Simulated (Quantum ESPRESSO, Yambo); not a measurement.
# WS2 (2H monolayer): G0W0 on several meshes in Yambo, part 2 of 2

Aim: the GW shift of WS2 (2H monolayer) against the k mesh.

Quantum ESPRESSO 7.5 and Yambo 5.3.0; PBE and many-body steps on it, plane waves. Known limits of the many-body steps: not at the basis limit; no spin-orbit coupling.

So far. Step 4 (9×9×1): The gap on the mesh goes from 1.81 eV to 2.87 eV, a correction of +1.05 eV. Step 5 (Empty states on the mesh, 6×6×1 mesh, 99 bands): On this mesh the gap is 1.811 eV.

**6. Conversion and set-up**

This step: Yambo 5.3.0; conversion and set-up on PBE, plane waves, norm-conserving pseudopotentials.

On the command line:

```console
$ (cd o/x.save; p2y > p2y.log; mv SAVE ../..); yambo > setup.log
```

Output:

```text
 Yambo, version 5.3.0

 [02] CORE Variables Setup
 =========================

  [02.01] Unit cells
  ==================

  Cell kind             :  HCP
  Atoms in the cell     :  W  S
  number of W  atoms    :  1
  number of S  atoms    :  2

  List of atomic masses
  Mass of W     :  183.8400
  Mass of S     :  32.06000

  List of atomic coordinates    : [cc]
  W1       : -0.36412E-09   3.4772       15.118      order 1
  S1       :   3.01133   1.73859  18.08730  order 2
  S2       :   3.01133   1.73859  12.14832  order 3

[...]
BZ  Q-points                                      :   36

 K/Q-points units:
 rlu = crystal or reduced units; cc = cartesian coordinates; iku = interal k-units

 Q [1]          [rlu]:  0.000000  0.000000  0.000000
 Q [2]          [rlu]: -0.95645E-17  0.16667       0.0000
 Q [3]          [rlu]: -0.19129E-16  0.33333       0.0000
 Q [4]          [rlu]:  0.28694E-16 -0.50000       0.0000
 Q [5]          [rlu]:  0.166667  0.166667  0.000000
 Q [6]          [rlu]:  0.166667  0.333333  0.000000
 Q [7]          [rlu]:  0.333333  0.333333  0.000000

  [03.01] X indexes
  =================

   [03.01.01] Sigma indexes
   ========================

 [06] Game Over & Game summary
```

**7. 6×6×1**

This step: G0W0 on PBE, plane waves, norm-conserving pseudopotentials.

gw14.in reads:

```
HF_and_locXC
gw0
dyson
ppa
em1d
rim_cut
rim_w
RandQpts= 3000000
RandGvec= 100 RL
CUTGeo= "slab z"
RandGvecW= 1 RL
EXXRLvcs= 62 Ry
VXCRLvcs= 248 Ry
Chimod= "HARTREE"
% BndsRnXp
 1 | 99 |
%
NGsBlkXp= 9.5 Ry
% LongDrXp
 1 | 1 | 0 |
%
% GbndRnge
 1 | 99 |
%
DysSolver= "n"
ExtendOut
PPAPntXp= 27.21138 eV
% QPkrange
 7 | 7 | 12 | 15 |
 1 | 1 | 12 | 15 |
%
```

On the command line:

```console
$ OMP_NUM_THREADS=1 mpirun -n 4 yambo -F gw14.in -J gw14 -C gw14 > gw14.log
```

Output:

```text
 Yambo, version 5.3.0

 [02] CORE Variables Setup
 =========================

  [... cell, symmetries and grids as in the set-up ...]

  [02.05] Energies & Occupations
  ==============================

  [X] === General ===
  [X] Electronic Temperature                        :  0.000000  0.000000 [eV K]
  [X] Bosonic    Temperature                        :  0.000000  0.000000 [eV K]
  [X] Finite Temperature mode                       : no
  [X] El. density                                   :  0.18473E+24 [cm-3]
  [X] Fermi Level                                   :  0.647322 [eV]

  [X] === Gaps and Widths ===
  [X] Conduction Band Min                           :  1.810782 [eV]
  [X] Valence Band Max                              :  0.000000 [eV]
  [X] Filled Bands                                  :  13
  [X] Empty Bands                                   :   14   99
  [X] Direct Gap                                    :  1.810782 [eV]
  [X] Direct Gap localized at k                     :   7
  [X] Indirect Gap                                  :  1.810782 [eV]
  [X] Indirect Gap between kpts                     :   7   7
  [X] Last valence band width                       :  1.187659 [eV]
  [X] 1st conduction band width                     :  1.059072 [eV]

 [03] Transferred momenta grid and indexing
 ==========================================

 IBZ Q-points                                      :   7
 BZ  Q-points                                      :   36

 K/Q-points units:
 rlu = crystal or reduced units; cc = cartesian coordinates; iku = interal k-units

 Q [1]          [rlu]:  0.000000  0.000000  0.000000
 Q [2]          [rlu]: -0.95645E-17  0.16667       0.0000
 Q [3]          [rlu]: -0.19129E-16  0.33333       0.0000
[...]
G-vectors :  1
  G-vectors loaded:  15
  Number of interpolated frequencies:  2

  Evaluating coefficients q = 0
  Evaluating coefficients q = 0

  [09.02] RIM-W integrals
  =======================

  8 x (sBL volume)        :  0.058036 [a.u.]
  sBZ random points       :  3000000
  Points outside the sBZ  :  24001124
  RL volume               :  0.261164 [a.u.]
  Integrated volume       :  0.261151 [a.u.]

  [09.03] RIM integrals
  =====================

  Comparison between head Wc = W - v averages: < Wc > [au] RIM-W/RIM

   < -Wc [Q = 1] > 0.411396E-1 0.565346E-4 * < -Wc [Q = 2] > 0.005232 0.005017
   < -Wc [Q = 3] > 0.904764E-3 0.886523E-3 * < -Wc [Q = 4] > 0.305211E-3 0.301959E-3
   < -Wc [Q = 5] > 0.001320 0.001286 * < -Wc [Q = 6] > 0.431245E-3 0.426192E-3
   < -Wc [Q = 7] > 0.206027E-3 0.204597E-3

  Comparison between head Wc = W - v averages: < Wc > [au] RIM-W/RIM

   < -Wc [G = 1,G`=0] > 0.411396E-1 0.565346E-4

 [10] G0W0 (W PPA)
 =================

 [  GW  ] Bands range     :    1   99
 [GW/PPA] G damping       :  0.100000 [eV]

 QP @ state[ 1 ] K range:  1  1
 QP @ state[ 1 ] b range:  12  15
 QP @ state[ 2 ] K range:   7   7
 QP @ state[ 2 ] b range:  12  15

  Sc/G bands                                       :    1   99
  Sc/G damping                                     :  0.100000 ev
  Sc bands terminator                              : no
  Sx RL components                                 :   7845

  QP @ state[ 1 ] K range                          :  1  1
  QP @ state[ 1 ] b range                          :  12  15
  QP @ state[ 2 ] K range                          :   7   7
  QP @ state[ 2 ] b range                          :  12  15
  GF energies kind                                 : Perdew, Burke & Ernzerhof(X)+Perdew, Burke & Ernzerhof(C)
  GF WF`s kind                                     : Perdew, Burke & Ernzerhof(X)+Perdew, Burke & Ernzerhof(C)
  Xs energies kind                                 : Perdew, Burke & Ernzerhof(X)+Perdew, Burke & Ernzerhof(C)
  Xs WF`s kind                                     : Perdew, Burke & Ernzerhof(X)+Perdew, Burke & Ernzerhof(C)

 [14] Game Over & Game summary
```

Numbers from this step:

```
G0W0 gap on the points computed              : 3.205 eV
starting gap on the mesh                     : 1.811 eV
k of the valence top                         : 0.3333, 0.3333, 0
k of the conduction bottom                   : 0.3333, 0.3333, 0
least direct G0W0 gap on the computed points : 3.205 eV
Z at the valence top                         : 0.7603
Z at the conduction bottom                   : 0.7588
```

Against G0W0 in Yambo (9×9×1 mesh, 99 bands, screening to 129.3 eV, Godby-Needs plasmon pole), the gap moves by +0.339 eV.

**8. The runs together**

```
  run   mesh  bands  screening cutoff (eV)  DFT gap (eV)  gap on the mesh (eV)  direct (eV)
9×9×1  9×9×1     99                  129.3         1.811                 2.865        2.865
6×6×1  6×6×1     99                  129.3         1.811                 3.205        3.205
```

**9. Results**

- 9×9×1: 2.865 eV
- 6×6×1: 3.205 eV
- known limits: not at the basis limit; no spin-orbit coupling

**Reading.** 6×6×1: +0.339 eV against 9×9×1. Bands and cutoff are finite, so the gap is not at the basis limit. The miss can reach some tenths of an eV and take either sign; the mesh is an error of its own. In the G0W0 runs levels were corrected at 2 k points alone, so a gap called «on the mesh» is the least over those, and an edge elsewhere would be missed. The many-body steps are scalar-relativistic: spin-orbit coupling is not in them.

[Paths, hosts, dates, memory and timing lines, banners, echoed tables and standing remarks are left out of the program output.]

[Logs are printed without paths, hosts, clocks, repeated set-up lines and the standing remarks that a program may print on its own settings, such as how far it seeks lower states.]

[Runs of the session that timed out or met a known fault of the program may be left out.]

[Hosts, paths, dates, database ids (printed as entryN), source tags and the programs' standing remarks are cut or masked in the printed files.]
